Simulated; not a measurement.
Computed results, one entry a study.

**Zr2NS2 MXene monolayer in a perpendicular field**

The cell holds 5 atoms: 2 S, 2 Zr and 1 N. Cell: a = 3.409 Å, b = 3.409 Å, c = 23.724 Å, α = 90.0°, β = 90.0°, γ = 120.0°. Vacuum lies along c.

```yaml
method: plane-wave DFT, PBE-D3(BJ), built-in PAW (set soft_1); PAW set soft_1 (and 1 further level or step)
program: unnamed code
settings_of_one_run: cutoff 420 eV, 18×18×1 k-mesh, smearing width 0.02585 eV, 1 layers, stack Zr2NS2 MXene monolayer, PAW set soft 1
cost: 4 runs, 7.8 min in all on 2 threads of Arm Neoverse N1, shared host (the runs of this entry)
notes: The program’s warnings: xc potential rough in thin density. The first relaxation ran with spin and lost its moment, and the later runs have none; other magnetic states were not tried. Spin-orbit coupling is left out. The MXene’s terminations sit over the metal atoms of its far layer; the site over carbon or nitrogen, which some compounds prefer, was not run.
gap_without_field: none
work_function_upper_face: 5.79 eV
equivalent_conductor_thickness_atoms_held: 7.48 Å
```

The induced dipole equals that of a perfect conductor 7.48 Å thick, while the outer atoms lie 5.72 Å apart. There is no gap over 0.03 eV, with or without the field.

[Logs are printed without paths, hosts, clocks, repeated set-up lines and the standing remarks that a program may print on its own settings, such as how far it seeks lower states.]

[Hosts, paths, dates, database ids (printed as entryN), source tags and the programs' standing remarks are cut or masked in the printed files.]

[Maps of the electrostatic potential energy from the program leave out the sawtooth potential of an applied field or a dipole correction, so their vacuum need not be flat; planar profiles and work functions include it.]
